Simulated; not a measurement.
# Slab bands of 2 layers of Ag on Au(111)

Wanted: the bands of 2 layers of Ag on Au(111), and its levels against the vacuum.

Program: an electronic-structure code. Level of theory: plane-wave DFT, PBE, built-in PAW, in the first sound run; inputs show where later runs differ. Results are calculated unless marked as measured.

This is a report of a sequence of runs, with most program output left out.

## Step 1: The structure

The cell holds 10 atoms: 8 Au and 2 Ag. Cell: a = 2.885 Å, b = 2.885 Å, c = 39.200 Å, α = 90.0°, β = 90.0°, γ = 60.0°. Vacuum lies along c.

## Step 2: Relaxing the slab

The structure is relaxed first, because levels and dipoles at a surface follow the positions of the outer atoms.

Contents of input.yaml:

```yaml
crystal:
  lattice:
    - [2.8849956672, 0.0, 0.0]
    - [1.4424978336, 2.4984795376, 0.0]
    - [0.0, 0.0, 39.2003018846]
  atoms:
    - { symbol: Au, position: [0.0, 0.0, 0.2295900686] }
    - { symbol: Au, position: [0.3333333333, 0.3333333333, 0.2896811645] }
    - { symbol: Au, position: [0.6666666667, 0.6666666667, 0.3497722603] }
    - { symbol: Au, position: [0.0, 0.0, 0.4098633562] }
    - { symbol: Au, position: [0.3333333333, 0.3333333333, 0.4699544521] }
    - { symbol: Au, position: [0.6666666667, 0.6666666667, 0.5300455479] }
    - { symbol: Au, position: [0.0, 0.0, 0.5901366438] }
    - { symbol: Au, position: [0.3333333333, 0.3333333333, 0.6502277397] }
    - { symbol: Ag, position: [0.6666666667, 0.6666666667, 0.7103188355] }
    - { symbol: Ag, position: [0.0, 0.0, 0.7704099314] }
kpoints:
  mp_grid: { grid: [18, 18, 1] }
hamiltonian:
  xc: pbe
scf:
  occupations: { method: fermi_dirac, width: 0.1 }
  convergence: { dr2_threshold: 1.0e-08 }
efield:
  axis: 3
  dipole_correction: true
  ramp_position: 0.97
  ramp_width: 0.06
relax:
  f_tol: 0.01
  max_steps: 60
  constraints: [{ sites: [2, 3, 4, 5] }]
output:
  write_potential: true
  write_density: true
  volumetric_format: npy
```

Run with:

```bash
$ dft run input.yaml --threads 8 --pin off --max-ram 12288MiB --backend cpu --events-out ev --progress --plain --runs-dir out
```

Run time: 90 s. Hardware: 8 threads of Arm Neoverse V2, shared host; peak memory 1.9 GiB; 12 min of CPU time.

The steps of the relaxation:

```
step  energy less that of the first step (eV)  largest force component (eV/Å)
   1                                   0.0000                          0.4791
   2                                  -0.0764                          0.1683
   3                                  -0.1022                          0.1650
   4                                  -0.1058                          0.0150
   5                                  -0.1058                          0.0025
```

The run keeps the 6 symmetry operations that it works with, so distortions that break them were not tested.

The atoms that moved most (Å):

```
atom     dx     dy      dz  length
Ag10  0.000  0.000   0.346   0.346
 Ag9  0.000  0.000   0.296   0.296
 Au1  0.000  0.000  -0.250   0.250
 Au8  0.000  0.000   0.232   0.232
 Au7  0.000  0.000   0.110   0.110
 Au2  0.000  0.000  -0.101   0.101
```

This step gave:

```
energy at zero smearing        : -120375.0269 eV
work function, upper face      : 4.493 eV
work function, lower face      : 5.233 eV
dipole along the normal        : 0.02948 e·Å
step between the vacuum levels : -0.7400 eV
```

The relaxation took 5 steps and lowered the energy by 0.11 eV; the largest force on the free atoms ends at 0.0025 eV/Å.

The work function of the upper face is 4.49 eV.

## Step 3: Bands and layer weights

Projections on the atoms tell how each level spreads over the atomic layers. In a slab this thin or layered, weight on the outer layers doesn't make a level a surface state.

Contents of input.yaml:

```yaml
crystal:
  lattice:
    - [2.8849956672, 0.0, 0.0]
    - [1.4424978336, 2.4984795376, 0.0]
    - [0.0, 0.0, 39.2003018846]
  atoms:
    - { symbol: Au, position: [0.0, 0.0, 0.2232166219] }
    - { symbol: Au, position: [0.3333333333, 0.3333333333, 0.2871075175] }
    - { symbol: Au, position: [0.6666666667, 0.6666666667, 0.3497722603] }
    - { symbol: Au, position: [0.0, 0.0, 0.4098633562] }
    - { symbol: Au, position: [0.3333333333, 0.3333333333, 0.4699544521] }
    - { symbol: Au, position: [0.6666666667, 0.6666666667, 0.5300455479] }
    - { symbol: Au, position: [0.0, 0.0, 0.5929469016] }
    - { symbol: Au, position: [0.3333333333, 0.3333333333, 0.6561561026] }
    - { symbol: Ag, position: [0.6666666667, 0.6666666667, 0.717876076] }
    - { symbol: Ag, position: [0.0, 0.0, 0.7792442935] }
kpoints:
  mp_grid: { grid: [18, 18, 1] }
  band_path:
    path: [[0, 0, 0], [0.5, 0, 0], [0.66666667, 0.33333333, 0], [0, 0, 0]]
    npoints: 24
hamiltonian:
  xc: pbe
scf:
  occupations: { method: fermi_dirac, width: 0.05 }
  convergence: { dr2_threshold: 1.0e-09 }
efield:
  axis: 3
  dipole_correction: true
  ramp_position: 0.97
  ramp_width: 0.06
output:
  fatbands: true
  dos: { projected: true, e_range: [-8, 5] }
  write_potential: true
  write_density: true
  volumetric_format: npy
  elf: true
```

It took 79 s on 8 threads; peak memory 2.7 GiB; 10 min of CPU time.

This step gave:

```
energy at zero smearing        : -120375.0273 eV
work function, upper face      : 4.472 eV
work function, lower face      : 5.213 eV
dipole along the normal        : 0.02953 e·Å
step between the vacuum levels : -0.7412 eV
```

The density of states has structure finer than the step of the table below, so its rows give means over 0.25 eV, whole bins alone (the curve runs from -8 to 2 eV). Peaks (eV: height): -4.970: 30.6, -4.810: 27.0, -4.380: 39.8, -4.250: 30.0, -4.060: 27.7, -3.540: 26.8, -3.280: 30.1.

The density of states by energy, zero at the Fermi level; means over each step:

```
energy (eV)  density of states (states/eV a cell)
      -7.75                                  1.34
      -7.50                                  1.78
      -7.25                                  3.15
      -7.00                                  4.57
      -6.75                                  7.88
      -6.50                                  12.5
      -6.25                                  13.7
      -6.00                                  17.0
      -5.75                                  18.2
      -5.50                                  17.6
      -5.25                                  18.3
      -5.00                                  21.2
      -4.75                                  22.7
      -4.50                                  29.4
      -4.25                                  28.5
      -4.00                                  21.6
      -3.75                                  21.7
      -3.50                                  23.0
      -3.25                                  25.0
      -3.00                                  20.0
      -2.75                                  18.6
      -2.50                                  17.9
      -2.25                                  19.0
      -2.00                                  21.1
      -1.75                                  9.29
      -1.50                                  3.34
      -1.25                                  2.81
      -1.00                                  2.78
      -0.75                                  2.81
      -0.50                                  2.86
      -0.25                                  2.93
       0.00                                  3.15
       0.25                                  3.03
       0.50                                  3.07
       0.75                                  3.13
       1.00                                  3.04
       1.25                                  2.96
       1.50                                  2.78
       1.75                                  2.97
```

Projected DOS per atom over height of the atomic layer and energy from the Fermi level. Layers: Au Au Au Au Au Au Au Au Ag Ag from below.

Ten even steps from '_' (0.00 states/eV) to '@' (4.33 states/eV), each cell a mean:
```
____________________
____________________
____________________
____________________
____________________
____________________
____________________
..__________________
============--::____
##++========++++..__
**==--------==++==--
++==============**%%
++==--------====++@@
**++++====++++++**%%
==++++****++++++####
--==============++++
::==------------##++
::====--------==**::
..--======------..__
__..::::::::....____
______....__________
____________________
```
Columns: height of the atomic layer (Å) from 8.75 to 30.5; rows upwards: energy from the Fermi level (eV) from -7.96 to 1.95.

Shares of the projected weight; 10 atomic layers. The electronic bands at the labelled points (eV, zero at the Fermi level):

```
  point  band 93  band 94  band 95  band 96  band 97  band 98  band 99  band 100
      Γ    -2.36    -2.36    -2.16    -2.16    -2.03    -2.03    -1.90     -0.52
halfway    -2.35    -2.15    -1.97    -1.80    -1.03    -0.17     0.72      1.72
      M     0.50     0.84     1.03     1.09     1.14     1.16     1.44      1.53
halfway     1.45     1.59     1.75     1.97     2.21     2.45     2.70      2.92
      K     2.63     2.79     2.95     3.05     3.15     3.42     3.94      3.95
halfway    -2.15    -2.11    -1.91    -1.30    -0.56     0.32     1.21      2.18
      Γ    -2.36    -2.36    -2.16    -2.16    -2.03    -2.03    -1.90     -0.52
```

Of the projections kept (top two layers, bottom two layers, interior), the largest for each band there; the rest of the weight can lie on other orbitals:

```
point        band 93        band 94        band 95        band 96                 band 97                 band 98                 band 99             band 100
    Γ  interior 0.79  interior 0.79  interior 0.57  interior 0.57           interior 0.55           interior 0.55     top two layers 0.36        interior 0.44
    M  interior 0.89  interior 0.79  interior 0.66  interior 0.57           interior 0.77           interior 0.78  bottom two layers 0.72  top two layers 0.58
    K  interior 0.99  interior 0.70  interior 0.85  interior 0.96  bottom two layers 0.59  bottom two layers 0.83     top two layers 0.92  top two layers 0.69
    Γ  interior 0.79  interior 0.79  interior 0.57  interior 0.57           interior 0.55           interior 0.55     top two layers 0.36        interior 0.44
```

Surface states, by row:

```
point  level (eV from the Fermi level)  share on the top two layers  share on the bottom two layers
    Γ                          -0.3081                       0.5524                          0.2516
    M                           -2.877                       0.8064                         0.04625
    M                            -2.71                       0.9756                        0.006346
    M                           -1.394                            0                          0.9986
    M                            1.442                      2.61e-6                          0.7242
```

Valence density in the ca plane at fractional y = 0.000, with atoms of Au and Ag within 0.2 Å of it. It is the smooth field of the valence electrons, not physical close to the nuclei.

Ten steps, logarithmic in the rise over the least value, from '0' (0 e/Å³) to '9' (19 e/Å³), each cell a mean:
```
11111111136887521111110011111268985200000000
11112221124665311122211112211136763100000000
21123432112333211233321123321123321000000000
32224542111221111344321234421111111000000000
32123432111222111344321234321112221000000000
21122322123554211233211122211124542100000000
11111211135787421112111111111257874100000000
11011111136898521111110011111269986200000000
```
Columns run along c (16.0 Å, from fractional 0.48 to 0.89 of the cell), rows up along a (2.9 Å). Atoms in or near the plane, at fractional coordinates: Au at (0.59, 0.00), Ag at (0.78, 0.00).

Electrostatic potential energy in the ca plane at fractional y = 0.000, with atoms of Au and Ag within 0.2 Å of it. With pseudopotentials it is smooth inside the atoms' cores, unlike the true potential.

Ten even steps from '0' (-34 eV) to '9' (15 eV), each cell a mean:
```
99999999961000389999999999999741014899999999
89998889985102689888899988899864346899999999
78986568998667899766789876689987778999999999
68875358999889998744689865579999899999999999
78885468998888998754689875679998889999999999
89987778986335799877899987789975457999999999
99999899972000589988999998999852125899999999
99999999960000389999999999999730014799999999
```
Columns run along c (16.0 Å, from fractional 0.48 to 0.89 of the cell; values clipped at the 3rd and 97th percentile), rows up along a (2.9 Å). Atoms in or near the plane, at fractional coordinates: Au at (0.59, 0.00), Ag at (0.78, 0.00).

ELF in the ca plane at fractional y = 0.000, with atoms of Au and Ag within 0.2 Å of it. It is the smooth field of the valence electrons, not physical close to the nuclei.

Ten even steps from '0' (0.00) to '9' (0.83), each cell a mean:
```
11112222236786522222211111222257875211000000
22122322234665322223221112221235653211000000
32233432223343222344322123321122322111000000
32234543222222222455432234421122222111000000
32234443222332222344422234321122222111000000
22223332223554322233321122221224442211000000
21122222235676422222221112222246764211000000
11112222246887532222211112222258985211000000
```
Columns run along c (16.0 Å, from fractional 0.48 to 0.89 of the cell), rows up along a (2.9 Å). Atoms in or near the plane, at fractional coordinates: Au at (0.59, 0.00), Ag at (0.78, 0.00).

The work function of the upper face is 4.47 eV.

## Step 4: With spin-orbit coupling

This step: plane-wave DFT, PBE, fully relativistic PAW with spin-orbit coupling.

Heavy atoms split their bands by spin-orbit coupling, so the bands are run again with fully relativistic files.

input.yaml, the sections that differ from step 3:

```yaml
hamiltonian:
  xc: pbe
  pseudopotentials: { kind: paw_fr }
magnetization:
  noncollinear: true
  spin_orbit: true
scf:
  occupations: { method: fermi_dirac, width: 0.05 }
  convergence: { dr2_threshold: 1.0e-08 }
output:
  fatbands: true
  write_potential: true
  write_density: true
  volumetric_format: npy
kpoints:
  mp_grid: { grid: [18, 18, 1] }
  band_path:
    path: [[0, 0, 0], [0.5, 0, 0], [0.66666667, 0.33333333, 0], [0, 0, 0]]
    npoints: 14
# crystal, efield: as in step 3
```

Run time: 8.5 min. Hardware: 8 threads; peak memory 9.5 GiB.

Numbers from this step:

- energy at zero smearing: -120679.5628 eV
- work function, upper face: 4.492 eV
- work function, lower face: 5.253 eV
- dipole along the normal: 0.03032 e·Å
- step between the vacuum levels: -0.7613 eV

Shares of the projected weight; 10 atomic layers. The electronic bands at the labelled points (eV, zero at the Fermi level):

```
  point  band 189  band 190  band 191  band 192  band 193  band 194  band 195  band 196
      Γ     -2.21     -2.21     -1.97     -1.97     -1.85     -1.85     -1.77     -1.77
halfway     -1.95     -1.92     -1.62     -1.62     -0.95     -0.95     -0.14     -0.13
      M      0.86      0.86      0.99      0.99      1.04      1.04      1.09      1.09
halfway      1.70      1.73      1.90      1.93      2.13      2.15      2.36      2.39
      K      2.91      2.91      3.00      3.00      3.10      3.11      3.35      3.40
halfway     -1.73     -1.72     -1.20     -1.19     -0.51     -0.50      0.34      0.34
      Γ     -2.21     -2.21     -1.97     -1.97     -1.85     -1.85     -1.77     -1.77
```

Of the projections kept (top two layers, bottom two layers, interior), the largest for each band there; the rest of the weight can lie on other orbitals:

```
point       band 189       band 190       band 191       band 192                band 193                band 194                band 195                band 196
    Γ  interior 0.72  interior 0.72  interior 0.84  interior 0.84  bottom two layers 0.42  bottom two layers 0.42           interior 0.71           interior 0.71
    M  interior 0.74  interior 0.74  interior 0.48  interior 0.48           interior 0.97           interior 0.97           interior 0.77           interior 0.77
    K  interior 0.84  interior 0.86  interior 0.96  interior 0.94  bottom two layers 0.57  bottom two layers 0.59  bottom two layers 0.81  bottom two layers 0.82
    Γ  interior 0.72  interior 0.72  interior 0.84  interior 0.84  bottom two layers 0.42  bottom two layers 0.42           interior 0.71           interior 0.71
```

Surface states, by row:

```
point  level (eV from the Fermi level)  share on the top two layers  share on the bottom two layers
    Γ                          -0.3618                       0.6283                           0.128
    Γ                          -0.3618                       0.6283                           0.128
    K                           -2.955                       0.7437                         1.21e-5
    K                           -2.889                      1.00e-5                          0.9947
    M                           -2.659                       0.7013                         0.07541
    M                           -2.659                       0.7013                         0.07541
```

The work function of the upper face is 4.49 eV.

## Step 5: Close to the zone centre

A Rashba splitting shows at small k, so a short path out of the zone centre is sampled finely.

input.yaml, as its differences from that of step 4:

```diff
@@ -37,4 +37,2 @@
   mp_grid: { grid: [18, 18, 1] }
-  band_path:
-    path: [[0, 0, 0], [0.5, 0, 0], [0.66666667, 0.33333333, 0], [0, 0, 0]]
-    npoints: 14
+  band_path: { path: [[0, 0, 0], [0.1193, 0, 0]], npoints: 30 }
```

It took 7.4 min on 8 threads; peak memory 9.5 GiB; 59 min of CPU time.

Shares of the projected weight; 10 atomic layers. The electronic bands at the labelled points (eV, zero at the Fermi level):

```
  point  band 199  band 200  band 201  band 202  band 203  band 204  band 205  band 206
      Γ     -0.54     -0.54     -0.36     -0.36      3.28      3.28      4.07      4.07
halfway     -0.32     -0.26     -0.06     -0.02      3.30      3.31      4.14      4.14
    end      0.27      0.29      0.71      0.77      3.39      3.40      4.33      4.34
```

Of the projections kept (top two layers, bottom two layers, interior), the largest for each band there; the rest of the weight can lie on other orbitals:

```
point                band 199                band 200             band 201                band 202       band 203       band 204       band 205       band 206
    Γ  bottom two layers 0.45  bottom two layers 0.45  top two layers 0.63     top two layers 0.63  interior 0.90  interior 0.90  interior 0.69  interior 0.69
  end           interior 0.60           interior 0.58        interior 0.49  bottom two layers 0.51  interior 0.90  interior 0.90  interior 0.67  interior 0.67
```

Surface states, by row:

```
point  level (eV from the Fermi level)  share on the top two layers  share on the bottom two layers
    Γ                          -0.3618                       0.6283                           0.128
    Γ                          -0.3618                       0.6283                           0.128
```

The levels on this short path go into the next step.

## Step 6: Spin splitting

This step: plane-wave DFT, PBE, fully relativistic PAW with spin-orbit coupling; spin splitting near the zone centre.

Levels that meet at the zone centre are followed outwards; a split that grows in proportion to k gives the Rashba parameter as ΔE/2k.

Numbers from this step:

```
largest split over 2k that stays linear in k : 0.7450 eV Å
```

Groups of levels that meet at the zone centre and whose split, tested at two k, grows in proportion to k or stays under 1 meV; groups that fail this test are left out. Spin splitting, by row:

```
level at the first point (eV from the Fermi level)  states  split at k = 0.030 1/A (eV)  split over 2k (eV Å)
                                            -2.443       2                      4.00e-4                     0
                                            -2.312       2                       0.0447                 0.745
                                           -0.5442       2                       0.0357                 0.595
```

[end of part 1 of 2]

[Logs are printed without paths, hosts, clocks, repeated set-up lines and the standing remarks that a program may print on its own settings, such as how far it seeks lower states.]

[Hosts, paths, dates, database ids (printed as entryN), source tags and the programs' standing remarks are cut or masked in the printed files.]

[Maps of the electrostatic potential energy from the program leave out the sawtooth potential of an applied field or a dipole correction, so their vacuum need not be flat; planar profiles and work functions include it.]

[The density of states shown here was stored with 400 of the rows of the run's finer table, so its peaks can read low, often by over a quarter, or be missed, and its means over a window can be off by a tenth or more.]
